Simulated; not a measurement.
# Simulated STM of tetragonal PbO, 3 layers, AA, part 3 of 3

Aim: Tersoff-Hamann images and vacuum spectra of tetragonal PbO, 3 layers, AA.

Plane-wave DFT, LDA, built-in PAW (the session's first sound run).

So far. Step 2 (Relaxing the slab): The lattice constant a goes from 4.050 to 3.933 Å.

## Step 3: Images and spectra (continued)

Level of this step: plane-wave DFT, LDA, built-in PAW; Tersoff-Hamann images.

Band density in the ca plane at fractional y = 0.000, with atoms of Pb and O within 0.2 Å of it.

Ten even steps from '0' (-0.02 Å⁻³) to '9' (0.22 Å⁻³), each cell a mean:
```
00000000000000000000113555110000001145621100
00000000000000001111111111110011111111111001
00000000000000011111110011100111111111111011
00000000000000011111110000001111111111110111
00000000000000011111000000001111100011100111
00000000000000011111000000001111100011100111
00000000000000011111110001001111111111111111
00000000000000011111111111100111111111111011
00000000000000001110112222110001111122311100
00000000000000000000115998210000001278931100
```
Columns run along c (16.0 Å, from fractional 0.04 to 0.59 of the cell), rows up along a (3.9 Å). Atoms in or near the plane, at fractional coordinates: Pb at (0.29, 0.50), O at (0.33, 0.00), Pb at (0.46, 0.50), O at (0.50, 0.00).

Band density in the ca plane at fractional y = 0.000, with atoms of Pb and O within 0.2 Å of it.

Values in units of 1e-1 Å⁻³, 6 rows by 16 columns, each cell a mean:
```
0.0 0.0 0.0 0.0 0.0 0.0 0.1 0.2 6.1 2.4 0.1 0.1 0.3 6.4 1.7 0.1
0.0 0.0 0.0 0.0 0.0 0.1 0.5 0.5 0.5 0.3 0.1 0.5 0.4 0.5 0.2 0.1
0.0 0.0 0.0 0.0 0.0 0.1 0.9 0.2 0.1 0.0 0.2 0.8 0.1 0.1 0.0 0.2
0.0 0.0 0.0 0.0 0.0 0.1 0.8 0.3 0.1 0.1 0.1 0.7 0.3 0.1 0.1 0.2
0.0 0.0 0.0 0.0 0.0 0.1 0.4 0.4 1.2 0.6 0.1 0.4 0.3 1.2 0.4 0.1
0.0 0.0 0.0 0.0 0.0 0.0 0.1 0.3 8.8 3.4 0.1 0.1 0.4 9.3 2.4 0.1
```
Columns run along c (16.0 Å, from fractional 0.04 to 0.59 of the cell), rows up along a (3.9 Å). Atoms in or near the plane, at fractional coordinates: Pb at (0.29, 0.50), O at (0.33, 0.00), Pb at (0.46, 0.50), O at (0.50, 0.00).

Over the biases and setpoints the corrugation runs from 0.14 to 1.3 Å.

## Step 4: Varying the input

A run with a changed input: it repeats the earlier run that gave the images with kpoints.mp_grid.grid from [16, 16, 1] to [4, 4, 1]; its output block differs too.

The input, input.yaml:

```yaml
crystal:
  lattice:
    - [3.9330451976, 0.0, 0.0]
    - [0.0, 3.9330451976, 0.0]
    - [0.0, 0.0, 29.1898205109]
  atoms:
    - { symbol: Pb, position: [0.5, 0.0, 0.2911974055] }
    - { symbol: O, position: [0.0, 0.0, 0.3317726702] }
    - { symbol: O, position: [0.5, 0.5, 0.3317726702] }
    - { symbol: Pb, position: [0.0, 0.5, 0.3723721406] }
    - { symbol: Pb, position: [0.5, 0.0, 0.4594900359] }
    - { symbol: O, position: [0.0, 0.0, 0.5] }
    - { symbol: O, position: [0.5, 0.5, 0.5] }
    - { symbol: Pb, position: [0.0, 0.5, 0.5405099641] }
    - { symbol: Pb, position: [0.5, 0.0, 0.6276278594] }
    - { symbol: O, position: [0.0, 0.0, 0.6682273298] }
    - { symbol: O, position: [0.5, 0.5, 0.6682273298] }
    - { symbol: Pb, position: [0.0, 0.5, 0.7088025945] }
kpoints:
  mp_grid: { grid: [4, 4, 1] }
hamiltonian:
  xc: lda
scf:
  occupations: { method: fermi_dirac, width: 0.05 }
  convergence: { dr2_threshold: 1.0e-09 }
  n_extra_bands: 20
efield:
  axis: 3
  dipole_correction: true
  ramp_position: 0.97
  ramp_width: 0.06
output:
  band_densities: [{ e_range: [-1.5, 0] }, { e_range: [0, 1.5] }]
  write_potential: true
  write_density: true
  volumetric_format: npy
```

Launch:

```sh
$ dft run input.yaml --threads 4 --pin off --max-ram 6144MiB --backend cpu --events-out ev --progress --plain --runs-dir out
```

Numbers of over 12 decimals in the logs are rounded to 6 here.

The program printed:

```text
[...]
Crystal: 12 atoms, lattice volume = 451.533 Å³
Basis set: ecut = 420 eV, 8849 PW (Γ)
Bands: 80, of which v1, the nominal top of the filled ones, is band 60 counted from 1 (59 counted from 0)
Symmetry: 8 space group operations
k-points: 6 of 16
[...]
SCF iter   1: F=—  HF=-72943.518612 eV  |F-HF|=—  |Δ(HF+E_count)|=         —  Δρ=1.04e-2  dr2=4.86e-1  ethr=1.77e-3  p=-0.000 e·Å  D=-4.57e-14 V/Å  ΔV_dip=0.00 eV  dr2_dipole=1.45e-8  V_vac-E_F(+/−)=3.77/3.77 eV  ⟨swp⟩=7.2  Hψ=2322  notcnv=0  defer=24
[...]
SCF iter  10: F=-72943.418623 eV  HF=-72943.418623 eV  |F-HF|=1.75e-10  |Δ(HF+E_count)|=   1.83e-9  Δρ=3.74e-7  dr2=5.35e-10  ethr=1.00e-12  p=-0.000 e·Å  D=-4.44e-7 V/Å  ΔV_dip=0.00 eV  dr2_dipole=1.50e-11  V_vac-E_F(+/−)=3.78/3.78 eV  ⟨swp⟩=12.7  Hψ=2162  notcnv=0
SCF 1 converged in 10 iterations: F = -72943.418623 eV  dr2 = 5.35e-10
[...]
SCF converged after 10 iterations
Free energy (F): -72943.418623 eV
[...]
Internal energy: -72943.418623 eV  (E = F + TS)
E sigma→0 (E₀):  -72943.418623 eV
Entropy (-TS):   -0.000000 eV (-0.000 meV/atom)
Fermi energy:    2.891506 eV
Dipole field:    D = 0.000003 V/Å  (p = 0.000008 e·Å, saw-weighted, corrected)
Work function:   Φ+ = 3.7783 eV   Φ− = 3.7783 eV
[...]
--- Band table (eV; the first three rows and the last of 6) ---
  k-point 0: bands = [... 56 lower, 0.5160, 1.4057, 1.8155, 2.1721, 4.2290, 4.2726, 4.3951, 4.6407, ... 16 higher]
  k-point 1: bands = [... 56 lower, 0.8053, 1.4145, 1.7608, 1.9956, 4.7104, 5.2569, 5.3251, 5.3295, ... 16 higher]
  k-point 2: bands = [... 56 lower, 0.9518, 0.9518, 1.1825, 1.1825, 5.0355, 5.0355, 5.4803, 5.4803, ... 16 higher]
  k-point 5: bands = [... 56 lower, 1.1655, 1.1655, 1.1699, 1.1699, 3.6399, 3.6399, 4.4746, 4.4746, ... 16 higher]
--- Band densities, each state counted as filled ---
  window                                       electrons  max residual (eV)  cut levels
  e_range: [-1.5, 0]                            2.875000             2.7e-6           0
  e_range: [0, 1.5]                             0.500000             3.3e-4           0
```

Run time: 6 s. Hardware: 4 threads of Arm Neoverse V2, shared host; peak memory 0.83 GiB; 23 s of CPU time.

```tsv
quantity	this run	earlier run	difference
decay constant at -1.5 V (Å⁻¹)	1.152	1.116	0.036
corrugation at -1.5 V, setpoint from 3.5 Å (Å)	0.5244	0.4861	0.038
decay constant at +1.5 V (Å⁻¹)	0.7033	0.6991	0.0042
corrugation at +1.5 V, setpoint from 3.5 Å (Å)	0.1940	0.1763	0.018
```

What moves beyond 0.01 in its unit (for the dipole 0.5 % and 5e-5 e·Å, for corrugations under 0.1 Å a tenth of their size): corrugation at -1.5 V, setpoint from 3.5 Å (+0.0383 Å), decay constant at -1.5 V (+0.0363 Å⁻¹) and corrugation at +1.5 V, setpoint from 3.5 Å (+0.0177 Å).

The change shows in the results, which are not taken further.

## Step 5: The same run with other settings

This step: plane-wave DFT, LDA, built-in PAW; Tersoff-Hamann images, but for the change named below.

Another changed input: it repeats the earlier run that gave the images with kpoints.mp_grid.grid from [16, 16, 1] to [11, 11, 1], scf.occupations.method from fermi_dirac to methfessel_paxton, scf.occupations.width from 0.05 to 0.15 and hamiltonian.pseudopotentials to kind: nc; its output block differs too.

Changes to input.yaml since step 4:

```diff
@@ -19,7 +19,8 @@
 kpoints:
-  mp_grid: { grid: [4, 4, 1] }
+  mp_grid: { grid: [11, 11, 1] }
 hamiltonian:
   xc: lda
+  pseudopotentials: { kind: nc }
 scf:
-  occupations: { method: fermi_dirac, width: 0.05 }
+  occupations: { method: methfessel_paxton, width: 0.15 }
   convergence: { dr2_threshold: 1.0e-09 }
```

The program printed:

```text
[...]
Crystal: 12 atoms, lattice volume = 451.533 Å³
Basis set: ecut = 1142.878222 eV, 39621 PW (Γ)
Bands: 80, of which v1, the nominal top of the filled ones, is band 60 counted from 1 (59 counted from 0)
Symmetry: 8 space group operations
k-points: 21 of 121
[...]
SCF iter   1: F=—  HF=-14180.009344 eV  |F-HF|=—  |Δ(HF+E_count)|=         —  Δρ=9.77e-2  dr2=5.37e1  ethr=3.10e-3  p=0.000 e·Å  D=1.22e-13 V/Å  ΔV_dip=-0.00 eV  dr2_dipole=3.99e-8  V_vac-E_F(+/−)=6.68/6.68 eV  ⟨swp⟩=8.5  Hψ=8046  notcnv=0  defer=6
[...]
SCF iter  14: F=-14166.218754 eV  HF=-14166.218754 eV  |F-HF|=3.86e-10  |Δ(HF+E_count)|=  2.07e-10  S|Δr|=    0.00e0  Δρ=3.07e-7  dr2=4.70e-10  ethr=1.00e-12  p=-0.000 e·Å  D=-1.44e-7 V/Å  ΔV_dip=0.00 eV  dr2_dipole=4.09e-13  V_vac-E_F(+/−)=3.71/3.71 eV  ⟨swp⟩=13.5  Hψ=7817  notcnv=0
SCF 1 converged in 14 iterations: F = -14166.218754 eV  dr2 = 4.70e-10
[...]
SCF converged after 14 iterations
Stability not checked: this state was not tested for a lower state beside it, because cold or Methfessel-Paxton smearing, or corrected tetrahedra, fill the levels in a way that the test cannot read (fill_not_monotonic; see scf.lower_state_search)
Free energy (F): -14166.218754 eV
[...]
Internal energy: -14166.218754 eV  (E = F + TS)
E sigma→0 (E₀):  -14166.218754 eV
Fermi energy:    3.143126 eV
Step filling:    the computed levels leave a gap of 1.5492 eV = 10.3 smearing widths at the electron count; against every level under it full and every level over it empty, smearing changes F+E_penalty+E_count by +1.17e-11 meV and its σ→0 estimate by -1.48e-10 meV
Dipole field:    D = 0.000000 V/Å  (p = 0.000001 e·Å, saw-weighted, corrected)
Work function:   Φ+ = 3.7133 eV   Φ− = 3.7134 eV
[...]
--- Band table (eV; the first three rows and the last of 21) ---
  k-point 0: bands = [... 56 lower, 0.7059, 1.5857, 1.9941, 2.3461, 4.3801, 4.4312, 4.5577, 4.7982, ... 16 higher]
  k-point 1: bands = [... 56 lower, 0.8303, 1.5983, 2.0186, 2.3633, 4.5821, 4.6166, 4.7593, 5.0291, ... 16 higher]
  k-point 2: bands = [... 56 lower, 0.9327, 1.6087, 2.0235, 2.3300, 5.0177, 5.0719, 5.1890, 5.2751, ... 16 higher]
  k-point 20: bands = [... 56 lower, 1.2598, 1.3391, 1.3503, 1.3504, 3.9146, 3.9306, 4.6844, 4.7237, ... 16 higher]
--- Band densities, each state counted as filled ---
  window                                       electrons  max residual (eV)  cut levels
  e_range: [-1.5, 0]                            1.553719             3.3e-6           0
  e_range: [0, 1.5]                             0.644628             3.0e-4           0
```

It took 2 min on 4 threads; peak memory 4.8 GiB.

```tsv
quantity	this run	earlier run	difference
decay constant at -1.5 V (Å⁻¹)	1.114	1.116	-0.0014
corrugation at -1.5 V, setpoint from 3.5 Å (Å)	0.4816	0.4861	-0.0045
decay constant at +1.5 V (Å⁻¹)	0.6941	0.6991	-0.0050
corrugation at +1.5 V, setpoint from 3.5 Å (Å)	0.1982	0.1763	0.022
```

What moves beyond 0.01 in its unit (for the dipole 0.5 % and 5e-5 e·Å, for corrugations under 0.1 Å a tenth of their size): corrugation at +1.5 V, setpoint from 3.5 Å (+0.0219 Å).

The change shows in the results, which are not taken further.

## Step 6: Outcome

| Quantity | Value |
| --- | --- |
| filled states, sample bias -1 V, setpoint the mean density at 3.5 Å | corrugation 0.42 Å, highest over Pb |
| filled states, sample bias -1.5 V, setpoint the mean density at 3.5 Å | corrugation 0.49 Å, highest over Pb |
| filled states, sample bias -2.5 V, setpoint the mean density at 3.5 Å | corrugation 0.77 Å, highest over Pb |
| empty states, sample bias +1 V, setpoint the mean density at 3.5 Å | corrugation 1.3 Å, highest over O |
| empty states, sample bias +1.5 V, setpoint the mean density at 3.5 Å | corrugation 0.18 Å, highest over Pb |
| empty states, sample bias +2.5 V, setpoint the mean density at 3.5 Å | corrugation 0.14 Å, highest over Pb |

**Reading.** The bright spots lie over Pb in the filled states and over O or, by bias and height, over Pb in the empty states, with corrugations from 0.14 to 1.3 Å. Between 3 and 5 Å the density falls as exp(−2κz) with κ from 0.68 to 1.35 Å⁻¹, so the current drops by a factor of 3.9 to 15 per ångström. Biases count from the Fermi level of the run, which lies in the gap, so windows that don't reach a band edge give no image. The Tersoff-Hamann model takes an s-wave tip and leaves out forces between tip and sample. Spin-orbit coupling is left out, which matters for the bands of elements this heavy.

[Logs are printed without paths, hosts, clocks, repeated set-up lines and the standing remarks that a program may print on its own settings, such as how far it seeks lower states.]

[Hosts, paths, dates, database ids (printed as entryN), source tags and the programs' standing remarks are cut or masked in the printed files.]
